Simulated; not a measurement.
# WO2 (2H monolayer): G0W0 under other settings

Aim: change settings of a G0W0 run on WO2 (2H monolayer) and see what moves.

Calculated with an electronic-structure code; G0W0 on PBEsol, plane waves, PAW; PAW set soft_1.

In doubt: GW ran without a cut-off Coulomb interaction for the vacuum (step 5), so the values of those runs are not to be relied on.

### 1. Starting point

The cell holds 3 atoms: 1 W and 2 O. Cell: a = 2.808 Å, b = 2.808 Å, c = 28.100 Å, α = 90.0°, β = 90.0°, γ = 120.0°. Vacuum lies along c.

The structure was relaxed with PBEsol. The runs that relaxed it are not among those shown. Spin-orbit coupling is left out unless a step names it. The Coulomb interaction is cut off across the vacuum.

### 2. The base run: 6×6×1 mesh, 172 empty bands, screening to 54 eV, PAW set soft_1 files

G0W0 replaces the xc potential by the self-energy, built once from these orbitals. Only a window of levels is corrected, while the sums run over the empty bands that the input names. This step takes PAW set soft_1 files.

input.yaml

```yaml
crystal:
  lattice:
    - [2.8079840141, 0.0, 0.0]
    - [-1.4039920071, 2.4317854897, 0.0]
    - [0.0, 0.0, 28.1]
  atoms:
    - { symbol: W, position: [0.3333333333, 0.6666666667, 0.5] }
    - { symbol: O, position: [0.6666666667, 0.3333333333, 0.543690874] }
    - { symbol: O, position: [0.6666666667, 0.3333333333, 0.456309126] }
  periodic: [true, true, false]
kpoints:
  mp_grid: { grid: [6, 6, 1] }
hamiltonian:
  xc: pbesol
  pseudopotentials: { kind: paw, paw: { folder: soft_1 }, xc_functional: pbe }
scf:
  occupations: { method: fixed }
gw:
  n_empty_bands: 172
  ecut_chi: 54.0
  qp_bands: [v2, c2]
  qp_kpoints: band_edges
  screening: { model: contour_deformation }
```

Command:

```
> dft run input.yaml --threads 4 --pin off --max-ram 17510MiB --backend cpu --events-out ev --progress --plain --runs-dir out
```

Numbers of over 12 decimals in the logs are rounded to 6 here.

Output:

```text
Engine: dft, aarch64-unknown-linux-gnu
Pseudopotentials: kind: paw
Pseudopotential: W, paw, valence charge 14, recommended cutoff 420 eV (normal), soft_1/W.paw
Pseudopotential: O, paw, valence charge 6, recommended cutoff 420 eV (normal), soft_1/O.paw
Functional definition: PBEsol
  exchange = pbesol_x
  correlation = pbesol_c
Crystal: 3 atoms, lattice volume = 191.878 Å³
Basis set: ecut = 420 eV, 3777 PW (Γ)
Bands: 17, of which v1, the nominal top of the filled ones, is band 13 counted from 1 (12 counted from 0)
Symmetry: 12 space group operations
Space group: P-6m2 (ITA 187), of the structure as read, at distance tolerance 5.8e-5 Å
k-points: 7 of 36 (time reversal used)
Non-local potential: W, projectors of the file, l = 0: 3, l = 1: 2, l = 2: 2, l = 3: 1
Non-local potential: O, projectors of the file, l = 0: 2, l = 1: 2, l = 2: 1
PAW form: soft (Blöchl's): semilocal exchange-correlation on the pseudo side does not see the compensation charge
PAW frozen core: W, regenerated for the run's functional, and the local potential with it (the file was generated under x = pbe(κ = 0.804, μ = 0.219515), c = pbe(β = 0.066725))
PAW frozen core: O, regenerated for the run's functional, and the local potential with it (the file was generated under x = pbe(κ = 0.804, μ = 0.219515), c = pbe(β = 0.066725))
PAW one-centre angular grid: W, 590 points (default); XC on 64 Gauss nodes
PAW one-centre angular grid: O, 110 points (default); XC on 64 Gauss nodes
Initial density: superposition of atomic densities (neutral atoms: chi_scale 0, normalization atom)
Initial wavefunctions: pseudopotential atomic-orbital guess
Functional: x = pbesol(κ = 0.804, μ = 0.123457), c = pbesol(β = 0.046)
SCF iter   1: F=—  HF=-11382.342935 eV  |F-HF|=—  |Δ(HF+E_count)|=         —  Δρ=6.68e-2  dr2=9.21e0  ethr=3.10e-3  ⟨swp⟩=7.9  Hψ=827  notcnv=0  defer=10
preconditioner: auto → none  [insulator: Δε(μ)=1.940 eV  Ē_g=13.488 eV  n_scr=16 (ndim 8)  ℏωp=11.4 eV  f_vac=0.795  ε∞_Penn≈1.7]
SCF iter   2: F=—  HF=-11382.649154 eV  |F-HF|=—  |Δ(HF+E_count)|=   3.06e-1  Δρ=7.86e-2  dr2=1.34e1  ethr=3.10e-3  ⟨swp⟩=6.1  Hψ=537  notcnv=0  defer=11
SCF iter   3: F=—  HF=-11380.240429 eV  |F-HF|=—  |Δ(HF+E_count)|=    2.41e0  Δρ=1.41e-2  dr2=1.25e-1  ethr=3.10e-3  ⟨swp⟩=5.3  Hψ=441  notcnv=0  defer=11
SCF iter   4: F=—  HF=-11380.229702 eV  |F-HF|=—  |Δ(HF+E_count)|=   1.07e-2  Δρ=5.42e-3  dr2=3.91e-2  ethr=4.80e-4  ⟨swp⟩=3.7  Hψ=308  notcnv=0  defer=12
SCF iter   5: F=—  HF=-11380.223532 eV  |F-HF|=—  |Δ(HF+E_count)|=   6.17e-3  Δρ=1.13e-3  dr2=3.18e-3  ethr=1.50e-4  ⟨swp⟩=3.9  Hψ=259  notcnv=0  defer=13
SCF iter   6: F=—  HF=-11380.223013 eV  |F-HF|=—  |Δ(HF+E_count)|=   5.19e-4  Δρ=3.59e-4  dr2=1.71e-4  ethr=1.22e-5  ⟨swp⟩=3.7  Hψ=305  notcnv=0  defer=14
[...]
E_band       = -704.809111
  E_kinetic    = 757.421551
  E_local      = -54345.110431  (includes V_loc(G=0)·N_el)
  E_nonlocal   = 81.856640
  E_hartree    = 26731.115351
  E_xc         = -406.935611
  E_vxc        = -412.006913  (∫ρ·V_xc dr)
  E_paw        = -8763.931673  (= ΣΔE_a)
  E_vpaw       = -249.204256  (= ΣTr[D̂ρ^β])
  E_aug_tail   = 0.001698  (compensation charges beyond the density's cutoff)
  E_ewald      = 24565.067065
  E_core_change = 0.292434  (= ΣΔE_core)
  E_smearing   = -0.000000  (= −TS)
  E_closure    = 0.000000  (closes the sum)
  Σ components = -11380.222976   (vs F -11380.222976, Δ=0.00e0)
--- Band table (eV; the first three rows and the last of 7) ---
  k-point 0: bands = [... 9 lower, -10.9204, -10.9204, -9.9482, -6.3166, -4.3549, -4.3549, -3.3890, -3.3200]
  k-point 1: bands = [... 9 lower, -11.7189, -11.4168, -9.6118, -7.2300, -4.1885, -3.8694, -3.5510, -2.6282]
  k-point 2: bands = [... 9 lower, -12.2225, -10.8439, -9.7969, -8.2793, -3.3599, -3.1996, -2.9867, -1.4702]
  k-point 6: bands = [... 9 lower, -12.1730, -10.8410, -10.3161, -7.9494, -4.8825, -1.7226, -1.6001, -1.1161]
--- G₀W₀: contour deformation, 7 samples at zero and on the imaginary axis and 2 off it, 36 q-points, 172 empty bands' worth ---
  eigenvalues of the whole cell's RPA ε∞ on this k-mesh (on a slab, of 1 + 4πα/V) = 1.1171, 2.8414, 2.8414; static W/v taken at q = 0 is 0.558274
  gw.qp_kpoints: band_edges: 6 of 7 stored k-points solved, in 1 pass; an edge of the gap read off the rows below is read off those points alone
    valence top: of the k-points left out ik 5 came nearest to being solved in a further pass, in band 13 (counted from 1, as in the quasiparticle table): it holds the edge there only if its correction is more favourable than any solved in that band by at least 1.987 eV; those differ by 0.150 eV
    conduction bottom: of the k-points left out ik 5 came nearest to being solved in a further pass, in band 14 (counted from 1, as in the quasiparticle table): it holds the edge there only if its correction is more favourable than any solved in that band by at least 1.102 eV; those differ by 0.087 eV
    ik  band        ε_KS         Σx   Σc(E_QP)       V_xc       Z   E_QP_lin       E_QP  E_QP is
     0    12     -9.9482   -25.0729     5.0808   -19.5960  0.7066   -10.3501   -10.3442  root
     0    13     -6.3166   -21.9551     1.5510   -20.4292  0.7501    -6.2916    -6.2916  root
     0    14     -4.3549   -18.2066    -3.1369   -22.5692  0.7422    -3.0743    -3.1291  root
     0    15     -4.3549   -18.2066    -3.1369   -22.5692  0.7422    -3.0743    -3.1291  root
     1    12     -9.6118   -25.8758     5.0004   -20.5448  0.7128    -9.9460    -9.9424  root
     1    13     -7.2300   -22.7649     1.9511   -20.8097  0.7438    -7.2341    -7.2341  root
     1    14     -4.1885   -17.9312    -3.4144   -22.5755  0.7440    -2.9021    -2.9587  root
     1    15     -3.8694   -17.3236    -3.4522   -21.9422  0.7402    -2.6505    -2.7030  root
[...]
6    12    -10.3161   -26.6525     5.3345   -20.9560  0.6929   -10.6830   -10.6781  root
     6    13     -7.9494   -22.0520     1.6228   -20.4730  0.7511    -7.9056    -7.9055  root
     6    14     -4.8825   -17.3664    -3.3466   -21.8656  0.7556    -3.6848    -3.7299  root
     6    15     -1.7226   -17.1611    -5.6416   -24.0686  0.6995    -0.3711    -0.4565  root
[key lines of the parts left out:]
SCF converged after 9 iterations
Free energy (F): -11380.222976 eV
Fermi energy:    -6.316614 eV
```

Run time: 54 s. Hardware: 4 threads of Arm Neoverse N1, shared host; peak memory 1.1 GiB; 3.1 min of CPU time.

The column dr2 measures how far the density is from self-consistency, as an energy; F and HF (Harris–Foulkes) agree once it is small.

This step gave:

| Item | Value |
| --- | --- |
| bands summed | 185 |
| plane waves in the screening matrix | 183 |
| q-points in the mesh | 36 |
| G0W0 gap on the mesh | 2.562 eV |
| k of the valence top | 0, 0, 0 |
| k of the conduction bottom | 0.3333, 0.3333, 0 |
| starting gap on the mesh | 1.434 eV |
| Z at the valence top | 0.7501 |
| Z at the conduction bottom | 0.7556 |
| least direct G0W0 gap on the computed points | 3.162 eV |

The gap on the mesh goes from 1.43 eV to 2.56 eV, a correction of +1.13 eV. Between the two edge states, bare exchange in place of the xc potential would open the gap by 6.03 eV, and correlation takes back 4.90 eV.

### 3. Variant: frequency model

input.yaml: that of step 2 with these lines changed.

```diff
@@ -22,2 +22,2 @@
   qp_kpoints: band_edges
-  screening: { model: contour_deformation }
+  screening: { model: godby_needs }
```

Output:

```text
[...]
Crystal: 3 atoms, lattice volume = 191.878 Å³
Basis set: ecut = 420 eV, 3777 PW (Γ)
Bands: 17, of which v1, the nominal top of the filled ones, is band 13 counted from 1 (12 counted from 0)
Symmetry: 12 space group operations
[...]
k-points: 7 of 36 (time reversal used)
[...]
SCF iter   1: F=—  HF=-11382.342935 eV  |F-HF|=—  |Δ(HF+E_count)|=         —  Δρ=6.68e-2  dr2=9.21e0  ethr=3.10e-3  ⟨swp⟩=7.9  Hψ=827  notcnv=0  defer=10
[...]
SCF iter   9: F=-11380.222976 eV  HF=-11380.222976 eV  |F-HF|=1.97e-8  |Δ(HF+E_count)|=   8.20e-8  Δρ=4.27e-6  dr2=2.39e-8  ethr=3.85e-10  ⟨swp⟩=11.3  Hψ=634  notcnv=0
SCF 1 converged in 9 iterations: F = -11380.222976 eV  dr2 = 2.39e-8
[...]
NSCF: frozen V_eff on 7 k-points
G₀W₀ screening: q 1/7
[... further progress lines ...]
SCF converged after 9 iterations
Free energy (F): -11380.222976 eV
[...]
0    12     -9.9482   -25.0729     5.0136   -19.5960  0.7881   -10.4131   -10.4114  root
     0    13     -6.3166   -21.9551     1.5419   -20.4292  0.8089    -6.3006    -6.3006  root
     0    14     -4.3549   -18.2066    -2.9685   -22.5692  0.8041    -2.9511    -2.9608  root
     0    15     -4.3549   -18.2066    -2.9685   -22.5692  0.8041    -2.9511    -2.9608  root
     1    12     -9.6118   -25.8758     4.9726   -20.5448  0.7869    -9.9714    -9.9701  root
     1    13     -7.2300   -22.7649     1.9260   -20.8097  0.8053    -7.2592    -7.2592  root
     1    14     -4.1885   -17.9312    -3.2500   -22.5755  0.8068    -2.7842    -2.7943  root
     1    15     -3.8694   -17.3236    -3.2751   -21.9422  0.8077    -2.5162    -2.5259  root
[...]
6    12    -10.3161   -26.6525     5.2526   -20.9560  0.7807   -10.7612   -10.7600  root
     6    13     -7.9494   -22.0520     1.5739   -20.4730  0.8098    -7.9544    -7.9544  root
     6    14     -4.8825   -17.3664    -3.2277   -21.8656  0.8161    -3.6032    -3.6110  root
     6    15     -1.7226   -17.1611    -5.3129   -24.0686  0.8020    -0.1094    -0.1280  root
[key lines of the parts left out:]
Fermi energy:    -6.316614 eV
```

The job ended after 47 s (4 threads; peak memory 1.1 GiB; 2.9 min of CPU time).

The G0W0 gap on the mesh is 2.690 eV.

Against the base:

| setting | base | variant |
| --- | --- | --- |
| frequency model | contour deformation | plasmon pole |

| quantity | variant | base |
| --- | --- | --- |
| starting gap on the mesh | 1.434 | 1.434 |
| G0W0 gap on the mesh | 2.690 | 2.562 |
| least direct G0W0 gap on the computed points | 3.340 | 3.162 |
| Z at the valence top | 0.809 | 0.750 |
| Z at the conduction bottom | 0.816 | 0.756 |

### 4. Variant: taller cell

The cell differs from the one that the last finished run ended in (c 28.100 → 40.100 Å).

input.yaml, the sections that differ from step 3:

```yaml
crystal:
  lattice:
    - [2.8079840141, 0.0, 0.0]
    - [-1.4039920071, 2.4317854897, 0.0]
    - [0.0, 0.0, 40.1]
  atoms:
    - { symbol: W, position: [0.3333333333, 0.6666666667, 0.5] }
    - { symbol: O, position: [0.6666666667, 0.3333333333, 0.5306162982] }
    - { symbol: O, position: [0.6666666667, 0.3333333333, 0.4693837018] }
  periodic: [true, true, false]
gw:
  n_empty_bands: 246
  ecut_chi: 54.0
  qp_bands: [v2, c2]
  qp_kpoints: band_edges
  screening: { model: contour_deformation }
# kpoints, hamiltonian, scf: as in step 3
```

Output:

```text
[...]
Crystal: 3 atoms, lattice volume = 273.819 Å³
Basis set: ecut = 420 eV, 5391 PW (Γ)
Bands: 17, of which v1, the nominal top of the filled ones, is band 13 counted from 1 (12 counted from 0)
Symmetry: 12 space group operations
[...]
k-points: 7 of 36 (time reversal used)
[...]
SCF iter   1: F=—  HF=-11382.342494 eV  |F-HF|=—  |Δ(HF+E_count)|=         —  Δρ=5.59e-2  dr2=9.21e0  ethr=3.10e-3  ⟨swp⟩=7.4  Hψ=817  notcnv=0  defer=9
[...]
SCF iter   9: F=-11380.222965 eV  HF=-11380.222965 eV  |F-HF|=3.46e-11  |Δ(HF+E_count)|=   8.11e-8  Δρ=7.53e-7  dr2=8.78e-10  ethr=3.85e-10  ⟨swp⟩=2.9  Hψ=427  notcnv=0
SCF 1 converged in 9 iterations: F = -11380.222965 eV  dr2 = 8.78e-10
[...]
G₀W₀ screening: q 1/7
[... further progress lines ...]
SCF converged after 9 iterations
Free energy (F): -11380.222965 eV
[...]
Internal energy: -11380.222965 eV  (E = F + TS)
[...]
0    12     -9.9484   -25.0729     5.0790   -19.5959  0.7066   -10.3522   -10.3463  root
     0    13     -6.3168   -21.9552     1.5471   -20.4293  0.7501    -6.2956    -6.2956  root
     0    14     -4.3550   -18.2065    -3.1410   -22.5691  0.7422    -3.0791    -3.1334  root
     0    15     -4.3550   -18.2065    -3.1410   -22.5691  0.7422    -3.0791    -3.1334  root
     1    12     -9.6120   -25.8760     4.9983   -20.5450  0.7128    -9.9483    -9.9447  root
     1    13     -7.2302   -22.7648     1.9471   -20.8096  0.7438    -7.2382    -7.2382  root
     1    14     -4.1887   -17.9312    -3.4186   -22.5754  0.7440    -2.9070    -2.9630  root
     1    15     -3.8695   -17.3237    -3.4562   -21.9422  0.7402    -2.6551    -2.7072  root
[...]
6    12    -10.3163   -26.6527     5.3323   -20.9562  0.6929   -10.6854   -10.6805  root
     6    13     -7.9496   -22.0519     1.6199   -20.4730  0.7511    -7.9086    -7.9086  root
     6    14     -4.8826   -17.3664    -3.3502   -21.8655  0.7556    -3.6890    -3.7336  root
     6    15     -1.7227   -17.1611    -5.6431   -24.0687  0.6995    -0.3730    -0.4582  root
[key lines of the parts left out:]
Fermi energy:    -6.316821 eV
```

Wall time 2 min (4 threads); peak memory 1.9 GiB.

The G0W0 gap on the mesh is 2.562 eV.

Against the base:

| setting | base | variant |
| --- | --- | --- |
| empty bands | 172 | 246 |
| cell height (Å) | 28.1 | 40.1 |

| quantity | variant | base |
| --- | --- | --- |
| starting gap on the mesh | 1.434 | 1.434 |
| G0W0 gap on the mesh | 2.562 | 2.562 |
| least direct G0W0 gap on the computed points | 3.162 | 3.162 |
| Z at the valence top | 0.750 | 0.750 |
| Z at the conduction bottom | 0.756 | 0.756 |

### 5. Variant: repeated sheets, Coulomb interaction not cut

The cell differs from the one that the last finished run ended in (c 40.100 → 14.400 Å).

input.yaml, the sections that differ from step 4:

```yaml
crystal:
  lattice:
    - [2.8079840141, 0.0, 0.0]
    - [-1.4039920071, 2.4317854897, 0.0]
    - [0.0, 0.0, 14.4]
  atoms:
    - { symbol: W, position: [0.3333333333, 0.6666666667, 0.5] }
    - { symbol: O, position: [0.6666666667, 0.3333333333, 0.5852578861] }
    - { symbol: O, position: [0.6666666667, 0.3333333333, 0.4147421139] }
  periodic: [true, true, true]
gw:
  n_empty_bands: 88
  ecut_chi: 54.0
  qp_bands: [v2, c2]
  qp_kpoints: band_edges
  screening: { model: contour_deformation }
# kpoints, hamiltonian, scf: as in step 4
```

Output:

```text
[...]
Crystal: 3 atoms, lattice volume = 98.329 Å³
Basis set: ecut = 420 eV, 1957 PW (Γ)
Bands: 17, of which v1, the nominal top of the filled ones, is band 13 counted from 1 (12 counted from 0)
Symmetry: 12 space group operations
[...]
k-points: 7 of 36 (time reversal used)
[...]
SCF iter   1: F=—  HF=-11382.344056 eV  |F-HF|=—  |Δ(HF+E_count)|=         —  Δρ=9.32e-2  dr2=9.19e0  ethr=3.10e-3  ⟨swp⟩=5.9  Hψ=647  notcnv=0  defer=12
[...]
SCF iter   9: F=-11380.222957 eV  HF=-11380.222957 eV  |F-HF|=1.06e-9  |Δ(HF+E_count)|=   1.36e-9  Δρ=1.68e-6  dr2=2.01e-9  ethr=3.85e-10  ⟨swp⟩=7.4  Hψ=443  notcnv=0
SCF 1 converged in 9 iterations: F = -11380.222957 eV  dr2 = 2.01e-9
[...]
G₀W₀ screening: q 1/7
[... further progress lines ...]
[...]
SCF converged after 9 iterations
Free energy (F): -11380.222957 eV
[...]
0    12     -3.2432   -25.0932     5.1852   -19.5970  0.7072    -3.5576    -3.5541  root
     0    13      0.3888   -21.9699     1.6706   -20.4288  0.7505     0.5180     0.5183  root
     0    14      2.3504   -18.1831    -3.1738   -22.5695  0.7427     3.6128     3.5630  root
     0    15      2.3504   -18.1831    -3.1738   -22.5695  0.7427     3.6128     3.5630  root
     1    12     -2.9066   -25.8987     5.1086   -20.5454  0.7130    -3.1535    -3.1512  root
     1    13     -0.5247   -22.7790     2.0721   -20.8097  0.7443    -0.4221    -0.4218  root
     1    14      2.5168   -17.9131    -3.4457   -22.5755  0.7446     3.7849     3.7335  root
     1    15      2.8360   -17.2942    -3.4936   -21.9415  0.7406     4.0380     3.9896  root
[...]
6    12     -3.6107   -26.6828     5.4459   -20.9559  0.6929    -3.8944    -3.8916  root
     6    13     -1.2441   -22.0638     1.7502   -20.4730  0.7517    -1.0851    -1.0846  root
     6    14      1.8229   -17.3662    -3.3618   -21.8656  0.7562     3.0009     2.9605  root
     6    15      4.9828   -17.1507    -5.6646   -24.0686  0.6999     6.3138     6.2363  root
[key lines of the parts left out:]
Fermi energy:    0.388766 eV
```

Wall time 12 s (4 threads); peak memory 0.49 GiB.

Against the base:

| setting | base | variant |
| --- | --- | --- |
| empty bands | 172 | 88 |
| cell height (Å) | 28.1 | 14.4 |
| Coulomb cut-off | across the vacuum | none |

| quantity | variant | base |
| --- | --- | --- |
| starting gap on the mesh | 1.434 | 1.434 |
| G0W0 gap on the mesh | 2.442 | 2.562 |
| least direct G0W0 gap on the computed points | 3.045 | 3.162 |
| Z at the valence top | 0.751 | 0.750 |
| Z at the conduction bottom | 0.756 | 0.756 |

### 6. Summary of results

- base: 2.56 eV, 54 s
- frequency model: 2.69 eV, 47 s
- taller cell: 2.56 eV, 2 min
- repeated sheets, Coulomb interaction not cut: 2.44 eV, 12 s

**Reading.** Frequency model: the gap moves by +0.13 eV. Taller cell: the gap moves by +0.0003 eV and the time by a factor of 2.2. The variant differs from the base in empty bands and cell height together, so the change can't be laid to one of them. Repeated sheets, Coulomb interaction not cut: the gap moves by −0.12 eV and the time by a factor of 0.22; such settings are too crude to quote. The variant differs from the base in empty bands, cell height and Coulomb cut-off together, so the change can't be laid to one of them. All runs here use a coarse mesh and modest cutoffs; they test settings and are not final values. The mesh in the plane is coarse for a sheet; gap and any exciton binding can still move on denser ones. The many-body steps are scalar-relativistic: spin-orbit coupling is not in them.

[Paths, hosts, dates, memory and timing lines, banners, echoed tables and standing remarks are left out of the program output.]

[Logs are printed without paths, hosts, clocks, repeated set-up lines and the standing remarks that a program may print on its own settings, such as how far it seeks lower states.]

[Runs of the session that timed out or met a known fault of the program may be left out.]

[Cells called generated may have been cut or substituted from an entry of the Crystallography Open Database or the Materials Project.]

[Hosts, paths, dates, database ids (printed as entryN), source tags and the programs' standing remarks are cut or masked in the printed files.]
